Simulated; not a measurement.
## Be(0001) + 1 ML Li (hollow) / vacuum / Be(0001): current against voltage

Wanted: I(V), the biased transmission and the potential profile of Be(0001) + 1 ML Li (hollow) / vacuum / Be(0001).

Program: an electronic-structure code. Level of theory: plane-wave DFT, PBE, PAW files; relaxation of a short slab with its outermost layers held, in the first sound run; inputs show where later runs differ. Results are calculated unless marked as measured.

## Step 1: Starting point

The cell holds 9 atoms: 8 Be and 1 Li. Cell: a = 2.287 Å, b = 2.287 Å, c = 33.063 Å, α = 90.0°, β = 90.0°, γ = 120.0°. It derives from Be. Vacuum lies along c.

## Step 2: Relaxation of a short slab

The distances at the junction aren't known in advance. A short slab of four layers a side finds them cheaply; its lowest layers are held, and so are the top ones, which fixes the distance between the electrodes.

The input, input.yaml:

```yaml
crystal:
  lattice:
    - [2.2866, 0.0, 0.0]
    - [-1.1433, 1.9802536883, 0.0]
    - [0.0, 0.0, 33.0629759542]
  atoms:
    - { symbol: Be, position: [0.3333333333, 0.6666666667, 0.1814718678] }
    - { symbol: Be, position: [0.0, 0.0, 0.2356608797] }
    - { symbol: Be, position: [0.3333333333, 0.6666666667, 0.2898498917] }
    - { symbol: Be, position: [0.0, 0.0, 0.3440389037] }
    - { symbol: Li, position: [0.3333333333, 0.6666666667, 0.413998606] }
    - { symbol: Be, position: [0.0, 0.0, 0.5652251624] }
    - { symbol: Be, position: [0.3333333333, 0.6666666667, 0.6194141744] }
    - { symbol: Be, position: [0.0, 0.0, 0.6736031864] }
    - { symbol: Be, position: [0.3333333333, 0.6666666667, 0.7277921984] }
kpoints:
  mp_grid: { grid: [13, 13, 1] }
hamiltonian:
  xc: pbe
scf:
  occupations: { method: fermi_dirac, width: 0.1 }
relax:
  f_tol: 0.03
  max_steps: 80
  constraints: [{ sites: [0, 1, 8, 7] }]
output:
  write_potential: true
  write_density: true
  volumetric_format: npy
```

Run with:

```sh
$ dft run input.yaml --threads 8 --pin off --max-ram 14336MiB --backend cpu --events-out ev --progress --plain --runs-dir out
```

Numbers of over 12 decimals in the logs are rounded to 6 here.

What it wrote:

```text
Engine: dft, aarch64-unknown-linux-gnu
Pseudopotentials: kind: paw
Pseudopotential: Be, paw, valence charge 2, recommended cutoff 420 eV (normal), Be.paw
Pseudopotential: Li, paw, valence charge 3, recommended cutoff 420 eV (normal), Li.paw
Functional definition: PBE
  parameter kappa = 0.804
  parameter beta = 0.066725
  exchange = pbe_x(kappa = kappa, mu = beta*pi^2/3)
  correlation = pbe_c(beta = beta)
Crystal: 9 atoms, lattice volume = 149.711 Å³
Basis set: ecut = 420 eV, 2931 PW (Γ), exchange–correlation on 32×32×450 points (8 copies of the dense FFT grid, shifted against one another)
Bands: 19, of which v1, the nominal top of the filled ones, is band 10 counted from 1 (9 counted from 0)
Symmetry: 6 space group operations
Space group: P3m1 (ITA 156), of the structure as read, at distance tolerance 5.3e-5 Å
k-points: 21 of 169 (time reversal used)
Non-local potential: Be, projectors of the file, l = 0: 2, l = 1: 2, l = 2: 1
Non-local potential: Li, projectors of the file, l = 0: 3, l = 1: 2, l = 2: 1
PAW form: soft (Blöchl's): semilocal exchange-correlation on the pseudo side does not see the compensation charge
PAW one-centre angular grid: Be, 110 points (default); XC on 64 Gauss nodes
PAW one-centre angular grid: Li, 110 points (default); XC on 64 Gauss nodes
Initial density: superposition of atomic densities (neutral atoms: chi_scale 0, normalization atom), corrected by the library's trained network
Initial wavefunctions: pseudopotential atomic-orbital guess
Functional: x = pbe(κ = 0.804, μ = 0.219515), c = pbe(β = 0.066725)
SCF iter   1: F=—  HF=-944.460802 eV  |F-HF|=—  |Δ(HF+E_count)|=         —  Δρ=7.23e-3  dr2=8.93e0  ethr=1.77e-3  ⟨swp⟩=10.4  Hψ=3664  notcnv=0  defer=10
preconditioner: auto → LDOS  [metal: Δε(μ)=0.024 eV  Ē_g=8.166 eV  σ=0.100 eV  W_gap=0.06  n_scr=20 (ndim 8)  ℏωp=12.5 eV  f_vac=0.343  D(μ)=2.21/eV (n_scr^D=16)  β→1.0]
SCF iter   2: F=—  HF=-944.308497 eV  |F-HF|=—  |Δ(HF+E_count)|=   1.52e-1  Δρ=2.25e-3  dr2=1.35e-1  ethr=1.77e-3  ⟨swp⟩=2.0  Hψ=695  notcnv=0  defer=33
SCF iter   3: F=—  HF=-944.308563 eV  |F-HF|=—  |Δ(HF+E_count)|=   6.54e-5  Δρ=1.04e-3  dr2=9.56e-3  ethr=7.13e-4  ⟨swp⟩=2.1  Hψ=503  notcnv=0  defer=38
SCF iter   4: F=—  HF=-944.307428 eV  |F-HF|=—  |Δ(HF+E_count)|=   1.14e-3  Δρ=2.08e-4  dr2=1.49e-4  ethr=5.03e-5  ⟨swp⟩=1.7  Hψ=481  notcnv=0  defer=34
SCF iter   5: F=—  HF=-944.307503 eV  |F-HF|=—  |Δ(HF+E_count)|=   7.48e-5  Δρ=8.61e-5  dr2=4.18e-5  ethr=7.85e-7  ⟨swp⟩=2.3  Hψ=563  notcnv=0  defer=34
SCF iter   6: F=-944.307502 eV  HF=-944.307515 eV  |F-HF|=1.29e-5  |Δ(HF+E_count)|=   1.21e-5  Δρ=3.89e-5  dr2=1.78e-5  ethr=1.18e-7  ⟨swp⟩=12.2  Hψ=2944  notcnv=0
SCF 1 converged in 6 iterations: F = -944.307502 eV  dr2 = 1.78e-5
  Residual-converged pass: ⟨swp⟩=1.1  Hψ=486  notcnv=0  max |occ|·‖R‖ = 7.1e-9 eV (tolerance 1.0e-8 eV)  dr2=1.78e-5  dr2_onsite=1.33e-8  max |Δocc| = 8.1e-11
  greatest PAW one-centre occupation: 1.000 electrons in one spin orbital (limit 2), on the Li atom at site 4 (counted from 0), in its partial waves of l = 0
relax step   1: F+E_penalty+E_count = -944.30750168 eV  Δ(F+E_penalty+E_count) = +0.000e0 eV  max|allowed force component| = 3.485e-1 eV/Å  Δτ_max = 0.0000 Å  (6 SCF iters, dr2 threshold 2.25e-5 eV, accepted)
Initial density: handed on by an earlier stage of this run
Initial wavefunctions: those handed on with the density
SCF iter   1: F=—  HF=-944.407220 eV  |F-HF|=—  |Δ(HF+E_count)|=         —  Δρ=6.71e-3  dr2=1.68e0  ethr=3.10e-3  ⟨swp⟩=4.5  Hψ=1767  notcnv=0  defer=17
preconditioner: auto → LDOS  [metal: Δε(μ)=0.033 eV  Ē_g=8.203 eV  σ=0.100 eV  W_gap=0.08  n_scr=20 (ndim 8)  ℏωp=12.5 eV  f_vac=0.339  D(μ)=2.57/eV (n_scr^D=18)  β→1.0]
SCF iter   2: F=—  HF=-944.327887 eV  |F-HF|=—  |Δ(HF+E_count)|=   7.93e-2  Δρ=3.74e-3  dr2=1.34e-1  ethr=3.10e-3  ⟨swp⟩=2.0  Hψ=687  notcnv=0  defer=34
SCF iter   3: F=—  HF=-944.331843 eV  |F-HF|=—  |Δ(HF+E_count)|=   3.96e-3  Δρ=7.69e-4  dr2=3.31e-3  ethr=7.08e-4  ⟨swp⟩=2.1  Hψ=536  notcnv=0  defer=40
SCF iter   4: F=—  HF=-944.332244 eV  |F-HF|=—  |Δ(HF+E_count)|=   4.01e-4  Δρ=1.96e-4  dr2=4.86e-4  ethr=1.74e-5  ⟨swp⟩=2.0  Hψ=605  notcnv=0  defer=39
SCF iter   5: F=—  HF=-944.332246 eV  |F-HF|=—  |Δ(HF+E_count)|=   2.50e-6  Δρ=5.43e-5  dr2=1.91e-5  ethr=2.56e-6  ⟨swp⟩=1.8  Hψ=435  notcnv=0  defer=39
SCF iter   6: F=-944.332248 eV  HF=-944.332249 eV  |F-HF|=8.21e-7  |Δ(HF+E_count)|=   2.50e-6  Δρ=1.68e-5  dr2=1.64e-6  ethr=4.00e-8  ⟨swp⟩=12.2  Hψ=2864  notcnv=0
SCF 2 converged in 6 iterations: F = -944.332248 eV  dr2 = 1.64e-6
  Residual-converged pass: ⟨swp⟩=1.0  Hψ=483  notcnv=0  max |occ|·‖R‖ = 7.0e-9 eV (tolerance 1.0e-8 eV)  dr2=1.64e-6  dr2_onsite=6.17e-9  max |Δocc| = 8.9e-11
relax step   2: F+E_penalty+E_count = -944.33224780 eV  Δ(F+E_penalty+E_count) = -2.475e-2 eV  max|allowed force component| = 1.724e-1 eV/Å  Δτ_max = 0.1942 Å  (6 SCF iters, dr2 threshold 7.59e-6 eV, accepted)
iter 1 solved again at ethr=2.87e-4 eV; its pass at ethr=3.10e-3 eV (dr2=5.46e-2 eV) is discarded
SCF iter   1: F=—  HF=-944.346615 eV  |F-HF|=—  |Δ(HF+E_count)|=         —  Δρ=1.79e-3  dr2=4.65e-2  ethr=2.87e-4  ⟨swp⟩=1.7  Hψ=1833  notcnv=0  defer=38
preconditioner: auto → LDOS  [metal: Δε(μ)=0.060 eV  Ē_g=8.166 eV  σ=0.100 eV  W_gap=0.15  n_scr=20 (ndim 8)  ℏωp=12.5 eV  f_vac=0.324  D(μ)=2.04/eV (n_scr^D=16)  β→1.0]
SCF iter   2: F=—  HF=-944.341576 eV  |F-HF|=—  |Δ(HF+E_count)|=   5.04e-3  Δρ=1.14e-3  dr2=1.97e-2  ethr=2.45e-4  ⟨swp⟩=2.3  Hψ=547  notcnv=0  defer=38
SCF iter   3: F=—  HF=-944.340430 eV  |F-HF|=—  |Δ(HF+E_count)|=   1.15e-3  Δρ=2.75e-4  dr2=6.69e-4  ethr=1.04e-4  ⟨swp⟩=1.6  Hψ=413  notcnv=0  defer=38
SCF iter   4: F=—  HF=-944.340428 eV  |F-HF|=—  |Δ(HF+E_count)|=   1.35e-6  Δρ=9.13e-5  dr2=1.12e-4  ethr=3.52e-6  ⟨swp⟩=2.1  Hψ=567  notcnv=0  defer=38
SCF iter   5: F=—  HF=-944.340422 eV  |F-HF|=—  |Δ(HF+E_count)|=   6.12e-6  Δρ=1.84e-5  dr2=2.94e-6  ethr=5.87e-7  ⟨swp⟩=1.8  Hψ=419  notcnv=0  defer=38
SCF iter   6: F=-944.340423 eV  HF=-944.340423 eV  |F-HF|=5.80e-8  |Δ(HF+E_count)|=   5.42e-7  Δρ=5.64e-6  dr2=1.65e-7  ethr=9.78e-9  ⟨swp⟩=11.5  Hψ=2632  notcnv=0
SCF 3 converged in 6 iterations: F = -944.340423 eV  dr2 = 1.65e-7
relax step   3: F+E_penalty+E_count = -944.34042267 eV  Δ(F+E_penalty+E_count) = -8.175e-3 eV  max|allowed force component| = 2.737e-2 eV/Å  Δτ_max = 0.0666 Å  (6 SCF iters, dr2 threshold 1.86e-6 eV, accepted)
iter 1 solved again at ethr=9.27e-10 eV; its pass at ethr=3.10e-3 eV (dr2=1.76e-7 eV) is discarded
SCF iter   1: F=—  HF=-944.340397 eV  |F-HF|=—  |Δ(HF+E_count)|=         —  Δρ=5.71e-6  dr2=1.76e-7  ethr=9.27e-10  ⟨swp⟩=1.0  Hψ=1302  notcnv=0  defer=37
preconditioner: auto → LDOS  [metal: Δε(μ)=0.030 eV  Ē_g=8.175 eV  σ=0.100 eV  W_gap=0.07  n_scr=20 (ndim 8)  ℏωp=12.5 eV  f_vac=0.324  D(μ)=2.24/eV (n_scr^D=16)  β→1.0]
SCF iter   2: F=-944.340423 eV  HF=-944.340423 eV  |F-HF|=6.46e-8  |Δ(HF+E_count)|=   2.55e-5  Δρ=3.04e-6  dr2=9.22e-8  ethr=5.26e-10  ⟨swp⟩=9.1  Hψ=2602  notcnv=0
SCF 4 converged in 2 iterations: F = -944.340423 eV  dr2 = 9.22e-8
relax step   4: F+E_penalty+E_count = -944.34042270 eV  Δ(F+E_penalty+E_count) = -2.901e-8 eV  max|allowed force component| = 2.747e-2 eV/Å  Δτ_max = 0.0000 Å  (2 SCF iters, accepted)
NSCF: frozen V_eff on 21 k-points
the band table was solved once a step of the walk had ended and its energy, with any forces and stress, was formed, with the checks that follow a solve (3627 applications of the Hamiltonian). They found nothing against the state; the energy, forces and stress were not computed again (output.eigenvalues in the input reference)
WARN: The input density's exchange-correlation potential varies sharply where the density is thin. Do not read a vacuum level from v_tot or v_xc, or from such a field of the output density. On a cell that repeats whose density bears no net charge and no dipole along the vacuum's axis use v_es (v_loc + v_h of the components); under efield.dipole_correction with no amplitude use v_es + v_field, which holds any external [...]
SCF converged after 2 iterations
Free energy (F): -944.340423 eV
Harris-Foulkes:  -944.340423 eV  (|F-HF|=6.46e-8)
Internal energy: -944.267018 eV  (E = F + TS)
E sigma→0 (E₀):  -944.303720 eV
Entropy (-TS):   -0.073405 eV (-8.156 meV/atom)
Fermi energy:    1.046334 eV
--- Per-component energies (eV) ---
  E_band       = -139.850479
  E_kinetic    = 180.500459
  E_local      = -5523.729611  (includes V_loc(G=0)·N_el)
  E_nonlocal   = 3.034110
  E_hartree    = 2699.154671
  E_xc         = -164.315885
  E_vxc        = -174.172537  (∫ρ·V_xc dr)
  E_paw        = -497.392458  (= ΣΔE_a)
  E_vpaw       = -23.785081  (= ΣTr[D̂ρ^β])
  E_aug_tail   = 0.000020  (compensation charges beyond the density's cutoff)
  E_ewald      = 2358.481677
  E_smearing   = -0.073405  (= −TS)
  E_closure    = 0.000000  (closes the sum)
  Σ components = -944.340423   (vs F -944.340423, Δ=0.00e0)
--- Forces (eV/Å), atoms counted from 1 ---
  atom   1  Be     0.00000000    -0.00000000    -0.16787257
  atom   2  Be     0.00000000     0.00000000     0.17874162
  atom   3  Be    -0.00000000    -0.00000000    -0.00104820
  atom   4  Be    -0.00000000     0.00000000    -0.02240941
  atom   5  Li     0.00000000     0.00000000     0.02746656
  atom   6  Be     0.00000000     0.00000000    -0.02002413
  atom   7  Be    -0.00000000    -0.00000000     0.00272679
  atom   8  Be     0.00000000     0.00000000    -0.17664334
  atom   9  Be     0.00000000    -0.00000000     0.17914734
  max |Σ_I F_I| component: 8.47e-5 eV/Å
--- Band table (eV; the first three rows and the last of 21) ---
  k-point 0: bands = [... 6 lower, -5.5118, -3.8347, -2.2155, -1.5471, -1.1266, -0.2922, 3.9651, 4.6430, ... 5 higher]
  k-point 1: bands = [... 6 lower, -5.3355, -3.6561, -2.0419, -1.3570, -0.9160, -0.1194, 4.0648, 4.7711, ... 5 higher]
  k-point 2: bands = [... 6 lower, -4.8103, -3.1276, -1.5318, -0.7985, -0.2860, 0.3962, 4.3525, 5.1296, ... 5 higher]
  k-point 20: bands = [... 6 lower, 1.0623, 1.1113, 1.3895, 1.5030, 1.7215, 2.1138, 2.5743, 3.1979, ... 5 higher]
--- Relaxed structure (4 steps of the walk, 4 accepted, 0 SCFs on fresh bases) ---
  F+E_penalty+E_count = -944.34042270 eV   max|allowed force component| = 2.747e-2 eV/Å
  atoms:
    - { symbol: Be, position: [0.333333, 0.666667, 0.181472] }
    - { symbol: Be, position: [0.0, -3.0839528462168923e-17, 0.2356608797] }
    - { symbol: Be, position: [0.333333, 0.666667, 0.290361] }
    - { symbol: Be, position: [1.4393185159016909e-18, -3.0839528462168923e-17, 0.345384] }
    - { symbol: Li, position: [0.333333, 0.666667, 0.410141] }
    - { symbol: Be, position: [-2.826673890878496e-18, -3.0839528462168923e-17, 0.562584] }
    - { symbol: Be, position: [0.333333, 0.666667, 0.618296] }
    - { symbol: Be, position: [0.0, -3.0839528462168923e-17, 0.6736031864] }
    - { symbol: Be, position: [0.333333, 0.666667, 0.7277921984] }
```

The job ended after 4.6 s (8 threads of Arm Neoverse V1, shared host; peak memory 0.49 GiB; 26 s of CPU time).

Relaxation path:

```tsv
step	energy less that of the first step (eV)	largest force component (eV/Å)
1	0.0000	0.3485
2	-0.0247	0.1724
3	-0.0329	0.0274
4	-0.0329	0.0275
```

The run keeps the 6 symmetry operations that it works with, so distortions that break them were not tested.

The atoms that moved most (Å):

```tsv
atom	dx	dy	dz	length
Li5	0.000	0.000	-0.128	0.128
Be6	0.000	0.000	-0.087	0.087
Be4	0.000	0.000	0.044	0.044
Be7	0.000	0.000	-0.037	0.037
Be3	0.000	0.000	0.017	0.017
```

Final coordinates:

```cif
data_structure
_symmetry_space_group_name_H-M 'P 1'
_symmetry_Int_Tables_number 1
_cell_length_a 2.2866
_cell_length_b 2.2866
_cell_length_c 33.0630
_cell_angle_alpha 90.000
_cell_angle_beta 90.000
_cell_angle_gamma 120.000
_cell_volume 149.71
loop_
_atom_site_label
_atom_site_type_symbol
_atom_site_fract_x
_atom_site_fract_y
_atom_site_fract_z
_atom_site_occupancy
Be1 Be 0.33333 0.66667 0.18147 1
Be2 Be 0.00000 0.00000 0.23566 1
Be3 Be 0.33333 0.66667 0.29036 1
Be4 Be 0.00000 0.00000 0.34538 1
Li5 Li 0.33333 0.66667 0.41014 1
Be6 Be 0.00000 0.00000 0.56258 1
Be7 Be 0.33333 0.66667 0.61830 1
Be8 Be 0.00000 0.00000 0.67360 1
Be9 Be 0.33333 0.66667 0.72779 1
```

Numbers from this step:

| Quantity | Value |
| --- | --- |
| free energy | -944.3404 eV |
| energy at zero smearing | -944.3037 eV |
| Fermi energy | 1.046 eV |

The largest force component on a free atom ends at 0.027 eV/Å, under the tolerance of 0.03, after 4 steps.

[end of part 1 of 2]

[Logs are printed without paths, hosts, clocks, repeated set-up lines and the standing remarks that a program may print on its own settings, such as how far it seeks lower states.]

[Hosts, paths, dates, database ids (printed as entryN), source tags and the programs' standing remarks are cut or masked in the printed files.]
